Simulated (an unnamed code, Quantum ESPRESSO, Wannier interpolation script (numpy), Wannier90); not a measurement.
# 1T TaS2 monolayer: intrinsic spin Hall effect, part 2 of 2

How well does 1T TaS2 monolayer turn a charge current into a spin current?

unnamed code; PBE, plane waves, spinors with spin–orbit coupling; Wannier interpolation.

So far. Step 4 (Self-consistent run): The run, held to time reversal, converged; its Fermi energy lies at 0.55 eV on this program's zero. Step 5 (Topological invariants): With an odd number of electrons, Kramers partners tie the last filled band to the next, so the system conducts and no index is defined.

## 7. Berry-phase sums

Level of this step: Wannier interpolation of PBE plane-wave DFT on spinors with spin-orbit coupling, PAW potentials; rigid bands, intrinsic parts (Wannier interpolation script (numpy)).

Now the model is summed over the zone. Several meshes show the convergence; the finer ones use the symmetry of the state to skip equivalent points.

A script picks the subspace from the projections, lowers the spread by a short descent, and takes spin and orbital operators from the orthonormalised projections. Pairs of states closer than 0.02 eV are damped in the spin and orbital sums (the key broadening serves the optics alone). Meshes are rounded to multiples of the Wannier mesh, and the results are averaged over the point group, which imposes its zeros and equalities. The tops of the windows are set anew from the energies on the Wannier mesh. The cell holds 16.2 Å along the normal, vacuum included. Logs give S/cm of that cell; tables and results give the sheet's conductance, and components with a current or field along the normal have no meaning.

File berry.in:

```
seed = w
model = projections
fermi_energy = 0.55349
temperature = 100
threads = 4
electrons = 17
meshes = 55 55 1  120 120 1  180 180 1
reduce_mesh = true
outer_window = -14.26 11.61
frozen_window = -14.26 3.55
subspace_iterations = 15
spread_steps = 150
start = atomic
broadening = 0.05
bands_file = bands.tsv
path = 0 0 0  0.5 -0 0  0.33333333 0.33333333 -0  0 0 0
check_window = 1.5
```

Command:

```
$ python berry.py berry.in
```

Output:

```text
Wannier interpolation of Berry-phase quantities

 bands 58, functions 28, k-points 25 (5 5 1), neighbours 8
 states in the outer window: 44 to 48; frozen: 22 to 22
 subspace: Omega_I = 38.8653 A^2 after 15 iterations; least singular value of the projections 3.32e-01; spread descent 150 steps; share on the trial orbitals 0.9864
 total spread 45.1966 A^2
   n      centre (A)                     spread (A^2)
   1    0.0000   -0.0001    8.0850     2.4560
   2   -0.0001    0.0003    8.0849     2.4555
   3    0.0001    0.0001    8.0850     2.9252
   4    0.0001   -0.0002    8.0850     2.9251
   5    0.0000    0.0000    8.0850     1.6671
   6   -0.0001    0.0001    8.0849     1.6672
[...]
sums are averaged over 24 operations of the point group (12 with time reversal)
 Fermi level of the model for 17 electrons at 100 K: 0.5516 eV (-2 meV from the typed one)

 bands on the path within 1.5 eV of the Fermi level: miss against the run's own, r.m.s. 27.0 meV, largest 120 meV (378 levels)
 model ready after 3 s

 anomalous Hall conductivity at the Fermi level (S/cm)
   mesh            T = 0: yz          zx          xy    |  T: yz          zx          xy       seconds   points summed
   55   55    1          0.0         0.0         0.0  |         0.0         0.0         0.0       1.2      3025
  120  120    1          0.0         0.0         0.0  |         0.0         0.0         0.0       0.6      1525
  180  180    1          0.0         0.0         0.0  |         0.0         0.0         0.0       1.2      3175
 mesh 55 55 1: spin Hall z:xy x:yz y:zx     -29.3     -10.4     -12.8; orbital      -1.4      89.5      26.2; Nernst   0.000   0.000   0.000
 mesh 120 120 1: spin Hall z:xy x:yz y:zx     -25.8     -10.0     -13.0; orbital      -4.0      90.0      25.9; Nernst   0.000   0.000   0.000
 mesh 180 180 1: spin Hall z:xy x:yz y:zx     -26.4     -10.0     -13.0; orbital      -4.1      90.0      26.7; Nernst   0.000   0.000   0.000
 largest part removed by the averaging on the shifted mesh 55 55 1 (noise of model and mesh): ahc 0, shc 26, ohc 9

 at the Fermi level, T = 100 K: states below 17.001, density of states 1.482 /eV a cell
[...]
plasma energies xx yy zz (eV):    3.359    3.359    0.000
[...]
spin Hall conductivity ((hbar/e) S/cm); rows current, columns field
   x        -8.4        0.0        0.0
             0.0        8.4      -10.0
             0.0       13.0        0.0
   y         0.0        8.4       10.0
             8.4        0.0        0.0
           -13.0        0.0        0.0
   z         0.0      -26.4        0.0
            26.4        0.0        0.0
             0.0        0.0        0.0
 orbital (atom-centred) Hall conductivity ((hbar/e) S/cm); rows current, columns field
   x      -123.4        0.0        0.0
             0.0      123.4       90.0
             0.0      -26.7        0.0
   y         0.0      123.4      -90.0
           123.4        0.0        0.0
            26.7        0.0        0.0
   z         0.0       -4.1        0.0
             4.1        0.0        0.0
             0.0        0.0        0.0
[...]
done after 6 s
```

The job ended after 6.3 s (4 threads of Intel Xeon Platinum 8559C (Emerald Rapids), shared host; peak memory 0.12 GiB).

The model follows the run's bands within 1.5 eV of the Fermi energy to 27 meV r.m.s. and 120 meV at worst, inside the 50 and 400 meV that were set as limits.

Wannier model against the run's bands. Electronic bands along the path, in eV, zero at the Fermi level of the self-consistent run; # counts the bands kept:

```csv
point,#9,#10,#11,#12,#13,#14,#15,#16
Γ,-0.86,-0.86,-0.73,-0.73,0.02,0.02,0.11,0.11
0.53 of the way,-2.25,-2.21,-2.00,-1.98,-0.58,-0.57,1.62,1.64
M,-2.78,-2.76,-1.95,-1.95,-1.06,-1.05,2.21,2.23
0.53 of the way,-3.58,-3.58,-2.91,-2.91,0.17,0.17,2.04,2.04
K,-3.63,-3.63,-3.42,-3.41,1.39,1.40,1.57,1.58
0.47 of the way,-3.29,-3.27,-2.15,-2.14,0.33,0.35,0.78,0.80
Γ,-0.86,-0.86,-0.73,-0.73,0.02,0.02,0.11,0.11
```

The same for DFT:

```csv
point,#9,#10,#11,#12,#13,#14,#15,#16
Γ,-0.86,-0.86,-0.73,-0.73,0.02,0.02,0.11,0.11
M,-2.85,-2.85,-1.98,-1.98,-1.06,-1.06,2.34,2.34
K,-3.58,-3.58,-3.39,-3.39,1.29,1.29,1.49,1.49
Γ,-0.86,-0.86,-0.73,-0.73,0.02,0.02,0.11,0.11
```

On the meshes from coarse to fine the spin Hall component z:xy at 100 K reads -0.122, -0.108 and -0.110 (hbar/e) e²/h. The value is small, and the last step changes it by about 0.003.

T = 100 K, mesh [180, 180, 1]. Table of spin Hall conductivity, z:xy by shift of the Fermi energy, zero at the neutral filling:

```csv
shift of the Fermi energy (eV),"spin Hall conductivity, z:xy ((hbar/e) e²/h)"
-1.50,0.17
-1.40,0.174
-1.35,0.179
-1.25,0.194
-1.20,0.207
-1.10,0.254
-1.00,0.27
-0.95,0.258
-0.85,0.085
-0.75,-0.071
-0.70,-0.076
-0.60,-0.082
-0.55,-0.089
-0.45,-0.099
-0.35,-0.075
-0.30,-0.077
-0.20,-0.08
-0.10,-0.087
-0.05,-0.096
0.00,-0.11
0.05,-0.164
0.10,-0.239
0.20,-0.036
0.30,-0.128
0.35,-0.146
0.45,-0.147
0.55,-0.149
0.60,-0.17
0.70,-0.255
0.75,-0.323
0.85,-0.334
0.95,-0.342
1.00,-0.355
1.10,-0.331
1.20,-0.267
1.25,-0.279
1.35,-0.162
1.40,-0.052
1.50,0.051
```

The orbital current is built from atom-centred L of all projected shells; its size, and at times its sign, hang on that choice and on the model.

T = 100 K, mesh [180, 180, 1]. Table of orbital Hall conductivity, z:xy by shift of the Fermi energy, zero at the neutral filling:

```csv
shift of the Fermi energy (eV),"orbital Hall conductivity, z:xy ((hbar/e) e²/h)"
-1.50,-0.736
-1.35,-0.834
-1.20,-0.911
-1.05,-0.952
-0.95,-0.693
-0.80,-0.49
-0.65,-0.243
-0.50,-0.08
-0.35,0.01
-0.20,0.04
-0.05,0.009
0.00,-0.017
0.05,-0.039
0.20,0.414
0.35,-0.851
0.50,-2.33
0.65,-3.75
0.80,-4.75
0.95,-4.93
1.05,-4.63
1.20,-3.97
1.35,-4.22
1.50,-4.08
```

## 8. A changed input

One choice of the model is changed to see whether the results hang on it: neither subspace iterations nor spread descent (projections alone).

File berry.in:

```
seed = w
model = projections
fermi_energy = 0.55349
temperature = 100
threads = 4
electrons = 17
meshes = 55 55 1  120 120 1
reduce_mesh = true
outer_window = -14.26 11.61
frozen_window = -14.26 3.55
start = atomic
broadening = 0.05
spread_steps = 0
subspace_iterations = 0
bands_file = bands.tsv
path = 0 0 0  0.5 -0 0  0.33333333 0.33333333 -0  0 0 0
check_window = 1.5
```

Command:

```
$ python berry.py berry.in
```

Output:

```text
Wannier interpolation of Berry-phase quantities

 bands 58, functions 28, k-points 25 (5 5 1), neighbours 8
 states in the outer window: 44 to 48; frozen: 22 to 22
 subspace: Omega_I = 40.3953 A^2 [...]; least singular value of the projections 3.39e-01; [...]; share on the trial orbitals 0.9933
 total spread 52.8537 A^2
   n      centre (A)                     spread (A^2)
   1    0.0000    0.0000    8.0850     4.6550
   2    0.0000    0.0000    8.0850     4.6550
   3    0.0000    0.0000    8.0850     1.8308
   4    0.0000    0.0000    8.0850     1.8308
   5    0.0000    0.0000    8.0850     1.6734
   6    0.0000    0.0000    8.0850     1.6734
[...]
sums are averaged over 24 operations of the point group (12 with time reversal)
 Fermi level of the model for 17 electrons at 100 K: 0.5531 eV (-0 meV from the typed one)

 bands on the path within 1.5 eV of the Fermi level: miss against the run's own, r.m.s. 27.6 meV, largest 116 meV (376 levels)
 model ready after 0 s

 anomalous Hall conductivity at the Fermi level (S/cm)
   mesh            T = 0: yz          zx          xy    |  T: yz          zx          xy       seconds   points summed
   55   55    1          0.0         0.0         0.0  |         0.0         0.0         0.0       1.1      3025
  120  120    1          0.0         0.0         0.0  |         0.0         0.0         0.0       0.6      1525
 mesh 55 55 1: spin Hall z:xy x:yz y:zx     -22.8     -11.9     -12.3; orbital      -0.5      80.5      38.3; Nernst   0.000   0.000   0.000
 mesh 120 120 1: spin Hall z:xy x:yz y:zx     -22.8     -11.9     -12.3; orbital      -0.4      80.5      38.4; Nernst   0.000   0.000   0.000
 largest part removed by the averaging on the shifted mesh 55 55 1 (noise of model and mesh): ahc 0, shc 0, ohc 0

 at the Fermi level, T = 100 K: states below 16.998, density of states 1.427 /eV a cell
[...]
plasma energies xx yy zz (eV):    3.234    3.234    0.000
[...]
spin Hall conductivity ((hbar/e) S/cm); rows current, columns field
   x        -1.6        0.0        0.0
             0.0        1.6      -11.9
             0.0       12.3        0.0
   y         0.0        1.6       11.9
             1.6        0.0        0.0
           -12.3        0.0        0.0
   z         0.0      -22.8        0.0
            22.8        0.0        0.0
             0.0        0.0        0.0
 orbital (atom-centred) Hall conductivity ((hbar/e) S/cm); rows current, columns field
   x      -119.8        0.0        0.0
             0.0      119.8       80.5
             0.0      -38.4        0.0
   y         0.0      119.8      -80.5
           119.8        0.0        0.0
            38.4        0.0        0.0
   z         0.0       -0.4        0.0
             0.4        0.0        0.0
             0.0        0.0        0.0
[...]
done after 2 s
```

The job ended after 2.5 s (4 threads; peak memory 0.12 GiB).

This step gave:

```
gauge-invariant spread                             : 40.40 Å²
miss along the path near the Fermi energy, r.m.s.  : 0.02756 eV
miss along the path near the Fermi energy, largest : 0.1163 eV
total spread                                       : 52.85 Å²
```

On the same mesh the spin Hall value goes from -0.108 to -0.095 (hbar/e) e²/h, a change of 12 %.

## 9. A changed input

The frozen window is ended under the Fermi energy on purpose, to show what it protects.

berry.in, as its differences from that of step 8:

```diff
@@ -9,7 +9,7 @@
 outer_window = -14.26 11.61
-frozen_window = -14.26 3.55
+subspace_iterations = 15
+spread_steps = 150
 start = atomic
 broadening = 0.05
-spread_steps = 0
-subspace_iterations = 0
+frozen_window = -14.26 0.05
 bands_file = bands.tsv
```

Command:

```
$ python berry.py berry.in
```

Output:

```text
Wannier interpolation of Berry-phase quantities

 bands 58, functions 28, k-points 25 (5 5 1), neighbours 8
 states in the outer window: 44 to 48; frozen: 16 to 18
 subspace: Omega_I = 37.5673 A^2 after 15 iterations; least singular value of the projections 3.28e-01; spread descent 150 steps; share on the trial orbitals 0.9872
 total spread 43.5083 A^2
   n      centre (A)                     spread (A^2)
   1    0.0001    0.0000    8.0850     3.8569
   2    0.0001    0.0000    8.0850     3.8559
   3    0.0000    0.0000    8.0850     1.5976
   4    0.0000    0.0000    8.0850     1.5971
   5   -0.0001   -0.0001    8.0851     1.6571
   6   -0.0001    0.0001    8.0848     1.6574
[...]
sums are averaged over 24 operations of the point group (12 with time reversal)
 Fermi level of the model for 17 electrons at 100 K: 0.6071 eV (+54 meV from the typed one)

 bands on the path within 1.5 eV of the Fermi level: miss against the run's own, r.m.s. 82.5 meV, largest 192 meV (372 levels)
 model ready after 3 s

 anomalous Hall conductivity at the Fermi level (S/cm)
   mesh            T = 0: yz          zx          xy    |  T: yz          zx          xy       seconds   points summed
   55   55    1          0.0         0.0         0.0  |         0.0         0.0         0.0       1.1      3025
  120  120    1          0.0         0.0         0.0  |         0.0         0.0         0.0       0.6      1525
 mesh 55 55 1: spin Hall z:xy x:yz y:zx     -31.8     -11.6     -13.0; orbital     -26.6      94.0      47.5; Nernst   0.000   0.000   0.000
 mesh 120 120 1: spin Hall z:xy x:yz y:zx     -29.3     -11.8     -13.0; orbital     -26.8      94.4      46.1; Nernst   0.000   0.000   0.000
 largest part removed by the averaging on the shifted mesh 55 55 1 (noise of model and mesh): ahc 0, shc 6, ohc 5

 at the Fermi level, T = 100 K: states below 16.996, density of states 1.477 /eV a cell
[...]
plasma energies xx yy zz (eV):    3.242    3.242    0.000
[...]
spin Hall conductivity ((hbar/e) S/cm); rows current, columns field
   x        -9.8        0.0        0.0
             0.0        9.8      -11.8
             0.0       13.0        0.0
   y         0.0        9.8       11.8
             9.8        0.0        0.0
           -13.0        0.0        0.0
   z         0.0      -29.3        0.0
            29.3        0.0        0.0
             0.0        0.0        0.0
 orbital (atom-centred) Hall conductivity ((hbar/e) S/cm); rows current, columns field
   x      -149.3        0.0        0.0
             0.0      149.3       94.4
             0.0      -46.1        0.0
   y         0.0      149.3      -94.4
           149.3        0.0        0.0
            46.1        0.0        0.0
   z         0.0      -26.8        0.0
            26.8        0.0        0.0
             0.0        0.0        0.0
[...]
done after 5 s
```

Elapsed: 4.9 s, on 4 threads; peak memory 0.11 GiB; 9.6 s of CPU time.

Numbers from this step:

- gauge-invariant spread: 37.57 Å²
- miss along the path near the Fermi energy, r.m.s.: 0.08249 eV
- miss along the path near the Fermi energy, largest: 0.1920 eV
- total spread: 43.51 Å²

The miss along the path goes from 27 to 82 meV r.m.s. This model isn't held to the run's states at the Fermi energy, so its sums don't count.

## 10. Results

```yaml
spin_hall_conductivity_z_xy_spin_current_field_at_100_k: -0.11 (hbar/e) e²/h
orbital_hall_conductivity_z_xy_at_100_k_atom_centred_l_of_all_projected_shells: -0.017 (hbar/e) e²/h
wannier_functions: 28, miss along the path 27 meV r.m.s. near the Fermi energy
```

The spin Hall conductivity z:xy is -0.11 (hbar/e) e²/h. In doubt: the spin Hall value (on the coarsest mesh the averaging over the point group removed a part that isn't small against it). Only the intrinsic part is computed; wherever there are carriers, scattering adds side-jump and skew parts of either sign.

[Logs and program files are shortened in this print: banners, set-up blocks, solver, clock and traceback lines can be left out without a mark of their own.]

[Logs are printed without paths, hosts, clocks, repeated set-up lines and the standing remarks that a program may print on its own settings, such as how far it seeks lower states.]

[Hosts, paths, dates, database ids (printed as entryN), source tags and the programs' standing remarks are cut or masked in the printed files.]

[Where a cell is said to come from a database of computed structures, the database is the Materials Project.]

[Lattice constants of own cells that a recipe calls measured were typed without a cited source.]

[This study's Quantum ESPRESSO runs used version 7.5.]
